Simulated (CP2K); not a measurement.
## Inner-shell spectrum of 3-cyanopyridine

Wanted: line positions and strengths at the N K edge of 3-cyanopyridine.

Program: CP2K 2026.2. Level of theory: linear-response TDDFT with core-valence separation, all-electron GAPW. Results are calculated unless marked as measured.

## (1) The structure

Bond lengths: N1–C2 1.160 Å, C2–C3 1.428 Å, C3–C4 1.395 Å, C4–C5 1.394 Å, C5–C6 1.386 Å, C6–N7 1.351 Å, C3–C8 1.387 Å, N7–C8 1.355 Å, C4–H9 1.088 Å, C5–H10 1.085 Å, C6–H11 1.087 Å, C8–H12 1.088 Å. Angles: N1–C2–C3 179.9°, C2–C3–C4 121.4°, C2–C3–C8 120.6°, C4–C3–C8 118.0°, C3–C4–C5 119.4°, C3–C4–H9 120.8°, C5–C4–H9 119.8°, C4–C5–C6 118.3°, C4–C5–H10 121.1°, C6–C5–H10 120.6°, C5–C6–N7 123.6°, C5–C6–H11 121.1°, N7–C6–H11 115.3°, C6–N7–C8 116.8°.

## (2) Relaxing the start structure

The start structure is a rough guess, built from the bonding pattern.

run.inp

```
&GLOBAL
  PROJECT mol
  RUN_TYPE GEO_OPT
  PRINT_LEVEL LOW
  PREFERRED_DIAG_LIBRARY SCALAPACK
&END GLOBAL
&MOTION
  &GEO_OPT
    OPTIMIZER BFGS
    MAX_ITER 60
    MAX_FORCE 6.0E-4
    MAX_DR 6.0E-3
    RMS_DR 3.0E-3
  &END GEO_OPT
&END MOTION
&FORCE_EVAL
  &DFT
    BASIS_SET_FILE_NAME BASIS_MOLOPT_UZH
    POTENTIAL_FILE_NAME POTENTIAL_UZH
    CHARGE 0
    &MGRID
      CUTOFF 320
      REL_CUTOFF 40
    &END MGRID
    &SCF
      EPS_SCF 1.0E-6
      MAX_SCF 60
    &END SCF
    &XC
      &XC_FUNCTIONAL PBE
      &END XC_FUNCTIONAL
    &END XC
  &END DFT
  &SUBSYS
    &CELL
      ABC 14 14 14
      PERIODIC XYZ
    &END CELL
    &TOPOLOGY
      &CENTER_COORDINATES
      &END CENTER_COORDINATES
    &END TOPOLOGY
    &COORD
      N     3.507700    0.394900   -0.047700
      C     2.360700    0.219300   -0.032900
      C     0.949200    0.006300   -0.014600
      C     0.053000    1.075100    0.016600
      C    -1.316700    0.818800    0.033600
      C    -1.739400   -0.501300    0.018700
      N    -0.896400   -1.557100   -0.011400
      C     0.429900   -1.280000   -0.027400
      H     0.411000    2.102100    0.027800
      H    -2.037900    1.628900    0.057900
      H    -2.796700   -0.752200    0.031000
      H     1.075600   -2.154800   -0.051600
    &END COORD
    &KIND N
      BASIS_SET TZV2P-MOLOPT-PBE-GTH-q5
      POTENTIAL GTH-PBE-q5
    &END KIND
    &KIND C
      BASIS_SET TZV2P-MOLOPT-PBE-GTH-q4
      POTENTIAL GTH-PBE-q4
    &END KIND
    &KIND H
      BASIS_SET TZV2P-MOLOPT-PBE-GTH-q1
      POTENTIAL GTH-PBE-q1
    &END KIND
  &END SUBSYS
&END FORCE_EVAL
```

On the command line:

```sh
$ OMP_NUM_THREADS=2 cp2k.psmp -i run.inp -o run.out
```

Numbers of over 12 decimals in the logs are rounded to 6 here.

The program printed:

```text
 [... set-up and first SCF ...]
    20 DIIS/Diag.  0.11E-05    1.6     0.00000054       -56.3509290453 -4.55E-13
  *** SCF run converged in    20 steps ***
  Electronic density on regular grids:        -38.0000000000        0.0000000000
  Core density on regular grids:               37.9999999973       -0.0000000027
  Total charge density on r-space grids:       -0.0000000026
  Total charge density g-space grids:          -0.0000000026
  Overlap energy of the core charge distribution:               8.91772e-06
[...]
Total charge density on r-space grids:       -0.0000000025
  Total charge density g-space grids:          -0.0000000025
  Overlap energy of the core charge distribution:               7.70775e-06
  Self energy of the core charge distribution:               -135.310536
  Core Hamiltonian energy:                                     41.270459
  Hartree energy:                                              54.464826
  Exchange-correlation energy:                                -16.777081
  Total energy:                                               -56.352324
 ENERGY| Total FORCE_EVAL ( QS ) energy [hartree]            -56.352324
```

Wall time 6.9 min (2 threads of Arm Neoverse V2, shared host); peak memory 1.5 GiB; 11 min of CPU time.

The optimisation converged. Bond lengths (Å): N1–C2 1.167, C2–C3 1.429, C3–C4 1.405, C3–C8 1.411, C4–C5 1.391, C5–C6 1.398, C6–N7 1.346, N7–C8 1.338, C–H 1.089 to 1.092.

## (3) N K edge, PBEh(45%), aug-cc-pVDZ

One atom of each bonding pattern is excited: N1 (bonded to C) and N7 (bonded to 2 C).

run.inp

```
&GLOBAL
  PROJECT mol
  RUN_TYPE ENERGY
  PRINT_LEVEL LOW
  PREFERRED_DIAG_LIBRARY SCALAPACK
&END GLOBAL
&FORCE_EVAL
  &DFT
    BASIS_SET_FILE_NAME EMSL_BASIS_SETS
    POTENTIAL_FILE_NAME POTENTIAL
    AUTO_BASIS RI_XAS MEDIUM
    CHARGE 0
    &MGRID
      CUTOFF 300
      REL_CUTOFF 50
      NGRIDS 5
    &END MGRID
    &QS
      METHOD GAPW
    &END QS
    &POISSON
      PERIODIC NONE
      PSOLVER WAVELET
    &END POISSON
    &SCF
      SCF_GUESS ATOMIC
      EPS_SCF 1.0E-07
      MAX_SCF 60
    &END SCF
    &XC
      &XC_FUNCTIONAL
        &HYB_GGA_XC_PBEH
          _BETA 0.45
        &END HYB_GGA_XC_PBEH
      &END XC_FUNCTIONAL
      &HF
        FRACTION 0.45
        &MEMORY
          MAX_MEMORY 6000
        &END MEMORY
      &END HF
    &END XC
    &XAS_TDP
      &DONOR_STATES
        DEFINE_EXCITED BY_INDEX
        ATOM_LIST 1 7
        STATE_TYPES 1s 1s
        N_SEARCH 8
        LOCALIZE
      &END DONOR_STATES
      TAMM_DANCOFF T
      N_EXCITED 30
      GRID N 150 200
      &KERNEL
        RI_REGION 3
        &XC_FUNCTIONAL
          &HYB_GGA_XC_PBEH
            _BETA 0.45
          &END HYB_GGA_XC_PBEH
        &END XC_FUNCTIONAL
        &EXACT_EXCHANGE
          FRACTION 0.45
        &END EXACT_EXCHANGE
      &END KERNEL
    &END XAS_TDP
    &LOCALIZE
    &END LOCALIZE
  &END DFT
  &SUBSYS
    &CELL
      ABC 15 15 15
      PERIODIC NONE
    &END CELL
    &TOPOLOGY
      &CENTER_COORDINATES
      &END CENTER_COORDINATES
    &END TOPOLOGY
    &COORD
      N     3.506115    0.439099   -0.080547
      C     2.353562    0.257720   -0.050741
      C     0.943872    0.026522   -0.018018
      C     0.031349    1.094964    0.009731
      C    -1.328434    0.801108    0.037789
      C    -1.729194   -0.538571    0.033843
      N    -0.869951   -1.574584    0.006338
      C     0.437183   -1.289955   -0.017783
      H     0.390711    2.122905    0.006500
      H    -2.071390    1.597138    0.060711
      H    -2.789626   -0.799221    0.053422
      H     1.125804   -2.137125   -0.041245
    &END COORD
    &KIND N
      BASIS_SET aug-cc-pVDZ
      POTENTIAL ALL
    &END KIND
    &KIND C
      BASIS_SET aug-cc-pVDZ
      POTENTIAL ALL
    &END KIND
    &KIND H
      BASIS_SET aug-cc-pVDZ
      POTENTIAL ALL
    &END KIND
  &END SUBSYS
&END FORCE_EVAL
```

The program printed:

```text
[banner, memory and clock lines left out]
 [... set-up lines ...]
 [... banner ...]
 TOTAL NUMBERS AND MAXIMUM NUMBERS
  Total number of            - Atomic kinds:                                   3
                             - Atoms:                                         12
                             - Shell sets:                                    84
                             - Shells:                                        92
                             - Primitive Cartesian functions:                164
                             - Cartesian basis functions:                    236
                             - Spherical basis functions:                    220
  Maximum angular momentum of the orbital basis functions:                     2
 SCF PARAMETERS         Density guess:                                    ATOMIC
                        max_scf:                                              60
                        max_scf_history:                                       0
                        max_diis:                                              4
                        eps_scf:                                        1.00E-07
                        eps_scf_history:                                0.00E+00
                        eps_diis:                                       1.00E-01
                        eps_eigval:                                     1.00E-05
                        level_shift [a.u.]:                             0.000000
                        Mixing method:                           DIRECT_P_MIXING
                        No outer SCF
 Extrapolation method: initial_guess
 Number of electrons:                                                         54
 Number of occupied orbitals:                                                 27
 Number of molecular orbitals:                                                27
 Number of orbital functions:                                                220
 Number of independent orbital functions:                                    220
 SCF WAVEFUNCTION OPTIMIZATION
  Step     Update method      Time    Convergence         Total energy    Change
     1 P_Mix/Diag. 0.40E+00   20.3     2.58267619      -342.5400688439 -3.43E+02
     2 P_Mix/Diag. 0.40E+00    4.4     1.83551901      -341.3177173495  1.22E+00
     3 P_Mix/Diag. 0.40E+00    4.4     0.84153280      -340.7596368304  5.58E-01
     4 P_Mix/Diag. 0.40E+00    4.3     0.50639409      -340.4904708989  2.69E-01
     5 P_Mix/Diag. 0.40E+00    4.3     0.27256196      -340.3533510687  1.37E-01
     6 P_Mix/Diag. 0.40E+00    4.3     0.15420774      -340.2801350211  7.32E-02
     7 P_Mix/Diag. 0.40E+00    4.3     0.09805036      -340.2395800153  4.06E-02
     8 DIIS/Diag.  0.29E-02    4.3     0.09649444      -340.2165106764  2.31E-02
     9 DIIS/Diag.  0.40E-03    4.2     0.00143227      -340.1838325532  3.27E-02
    10 DIIS/Diag.  0.22E-03    4.3     0.00145833      -340.1838328883 -3.35E-07
    11 DIIS/Diag.  0.20E-03    4.3     0.00028003      -340.1838329436 -5.52E-08
    12 DIIS/Diag.  0.11E-03    4.5     0.00021500      -340.1838329667 -2.31E-08
    13 DIIS/Diag.  0.25E-04    4.3     0.00001757      -340.1838329704 -3.79E-09
    14 DIIS/Diag.  0.31E-05    4.2     0.00000363      -340.1838329707 -2.09E-10
    15 DIIS/Diag.  0.16E-05    4.2     0.00000253      -340.1838329707 -7.33E-12
    16 DIIS/Diag.  0.54E-06    4.2     0.00000090      -340.1838329707 -3.58E-12
    17 DIIS/Diag.  0.58E-06    4.2     0.00000107      -340.1838329707  5.68E-14
    18 DIIS/Diag.  0.58E-06    4.3     0.00000073      -340.1838329707 -5.12E-13
    19 DIIS/Diag.  0.17E-06    4.3     0.00000012      -340.1838329707  0.00E+00
    20 DIIS/Diag.  0.40E-07    4.4     0.00000003      -340.1838329707  1.14E-13
  *** SCF run converged in    20 steps ***
  Electronic density on regular grids:        -39.1071340590       14.8928659410
  Core density on regular grids:               54.0000000000       -0.0000000000
  Hard and soft densities (Lebedev):         -292.6086809924     -277.7158145849
  Total Rho_soft + Rho1_hard - Rho1_soft      -54.0000004666
  Total charge density (r-space):              -0.0000004666
  Total Rho_soft + Rho0_soft (g-space):        -0.0000005369
  Overlap energy of the core charge distribution:               3.06631e-05
  Self energy of the core charge distribution:               -275.917529
  Core Hamiltonian energy:                                    -57.318408
  Hartree energy:                                             106.979650
  Exchange-correlation energy:                                -10.328940
  Hartree-Fock Exchange energy:                               -20.529922
  GAPW| Exc from hard and soft atomic rho1:                   -16.501432
  GAPW| local Eh = 1 center integrals:                        -66.567283
  Total energy:                                              -340.183833
  !===========================================================================!
  !                              XAS TDP                                      !
  !    Starting TDDFPT driven X-rays absorption spectroscopy calculations     !
  !===========================================================================!
  # Create and initialize the XAS_TDP environment
 LOCALIZE| The spread relative to a set of orbitals is computed
 LOCALIZE| Orbitals to be localized: Those with index between          1 and        8
 LOCALIZE| Spread defined by the Berry phase operator
 LOCALIZE| Optimal unitary transformation generated by Jacobi algorithm
  XAS_TDP| Reference calculation: Restricted Closed-Shell Kohn-Sham
  XAS_TDP| Tamm-Dancoff Approximation (TDA): On
  XAS_TDP| Transition Dipole Representation: VELOCITY
  XAS_TDP| EPS_PGF_XAS: 1.0E-05 (= EPS_PGF_ORB)
  XAS_TDP| EPS_FILTER: 1.0E-10
  XAS_TDP| Radial Grid(s) Info: Kind,  na,  nr
                                   N, 150, 200
  XAS_TDP| RI Region's Radius:  3.00 Ang
  XAS_TDP| XC Kernel Functional(s) used for the kernel:
 [... set-up lines ...]
  XAS_TDP| Exact Exchange Kernel: Yes
  EXACT_EXCHANGE| Scale: 0.450
  EXACT_EXCHANGE| Potential : Coulomb
  EXACT_EXCHANGE| EPS_SCREENING: 1.0E-08
  XAS_TDP| Overlap matrix occupation:  1.00
  # Localizing core orbitals for better identification
    Spread Functional     sum_in -w_i ln(|z_in|^2)    sum_in w_i(1-|z_in|^2)
                          sum_in w_i(1-|z_in|^2)/n
    Initial Spread (Berry) :                 0.8613006281        0.8604510572
                                             0.1075563821
    Localization by iterative Jacobi rotation
    Localization  for spin   1 converged in      2 iterations
    Spread Functional     sum_in -w_i ln(|z_in|^2)    sum_in w_i(1-|z_in|^2)
                          sum_in w_i(1-|z_in|^2)/n
    Total Spread (Berry) :                   0.7325194685        0.7319611388
                                             0.0914951423
  # Diagonalize localized MOs wrt the KS matrix in the subspace of each excited
    atom for better donor state identification.
  # Assign the relevant subset of the    8  lowest energy MOs to excited atoms
                    Associated    Associated        Distance to   MO spread (Ang^2)
  Spin  MO index    atom index     atom kind    MO center (Ang)   -w_i ln(|z_ij|^2)
     1         1             7             N          1.848E-04           1.985E-02
     1         2             1             N          2.242E-04           1.984E-02
  # Integrating the xc kernel on the atomic grids ...
      Excited atom, natoms in RI_REGION:
                 1                    3
                 7                    8
  # Computing the RI 3-center Coulomb integrals ...
  # Computing the RI 3-center Exchange integrals for batch    1(/   1) of 2 atoms of kind: N
  # Start of calculations for donor state of type 1s for atom   1 of kind N
    The following localized MO(s) have been associated with the donor state(s)
    based on the overlap with the components of a minimal STO basis:
                                             Spin   MO index     overlap(sum)
                                                1          2          0.99268
    The next best overlap for spin 1 is 0.00000 for MO with index    1
    Mulliken population analysis retricted to the associated MO(s) yields:
                                                  Spin  MO index     charge
                                                     1         2      0.993
    Calculations done:
    First singlet XAS excitation energy (eV):                395.179244
  # Start of calculations for donor state of type 1s for atom   7 of kind N
    The following localized MO(s) have been associated with the donor state(s)
    based on the overlap with the components of a minimal STO basis:
                                             Spin   MO index     overlap(sum)
                                                1          1          0.99184
    The next best overlap for spin 1 is 0.00000 for MO with index    1
    Mulliken population analysis retricted to the associated MO(s) yields:
                                                  Spin  MO index     charge
                                                     1         1      0.992
    Calculations done:
    First singlet XAS excitation energy (eV):                394.819139
  !===========================================================================!
  !     End of TDDFPT driven X-rays absorption spectroscopy calculations      !
  !===========================================================================!
 ENERGY| Total FORCE_EVAL ( QS ) energy [hartree]           -340.183833
```

It took 1.9 min on 2 threads; peak memory 2.9 GiB.

220 basis functions. The leading line of an atom is its first one with 35 % of the strongest within 2.5 eV of its lowest line over the strength cut. The first lines with a strength over 0.0015, states within 0.01 eV together:

```csv
atom,energy (eV),states,"strength, one atom"
N1 (bonded to C),395.18,1,0.0464
,395.64,1,0.0565
,399.83,1,0.0087
,401.58,1,0.0082
,402.02,1,0.0019
,403.00,1,0.0015
,403.69,1,0.0027
N7 (bonded to 2 C),394.82,1,0.0517
,400.49,1,0.0019
,400.66,1,0.0030
,400.71,1,0.0060
,401.32,1,0.0024
,402.48,1,0.0032
,402.78,1,0.0031
```

On this uncorrected scale the thresholds (GW2X ionisation energy less its shift, from the run below) lie at N1 401.0 and N7 401.4 eV; lines above them are discretised continuum.

Broadened with Gaussians of full width 0.5 eV, alike atoms added (oscillator strength per eV; rows of zeros left out):

```csv
E (eV),sum,N1,N7
394.25,0.003,0.000,0.003
394.50,0.032,0.001,0.032
394.75,0.103,0.012,0.092
395.00,0.130,0.062,0.067
395.25,0.115,0.102,0.013
395.50,0.114,0.114,0.001
395.75,0.094,0.094,0.000
396.00,0.025,0.025,0.000
396.25,0.002,0.002,0.000
399.25,0.001,0.001,0.000
399.50,0.005,0.005,0.000
399.75,0.015,0.015,0.000
400.00,0.013,0.012,0.001
400.25,0.008,0.003,0.005
400.50,0.016,0.001,0.016
400.75,0.021,0.001,0.020
401.00,0.014,0.002,0.012
401.25,0.014,0.006,0.008
401.50,0.019,0.015,0.004
401.75,0.016,0.015,0.001
402.00,0.010,0.009,0.002
402.25,0.011,0.004,0.008
402.50,0.014,0.001,0.013
402.75,0.014,0.002,0.011
403.00,0.012,0.005,0.007
403.25,0.014,0.007,0.007
403.50,0.020,0.009,0.011
403.75,0.030,0.010,0.020
404.00,0.034,0.007,0.027
404.25,0.052,0.004,0.049
404.50,0.055,0.002,0.053
```

(Part 1 of 2 ends here.)

[Banner, clock and machine lines of the logs are left out without a mark of their own.]

[Logs are printed without paths, hosts, clocks, repeated set-up lines and the standing remarks that a program may print on its own settings, such as how far it seeks lower states.]

[Hosts, paths, dates, database ids (printed as entryN), source tags and the programs' standing remarks are cut or masked in the printed files.]
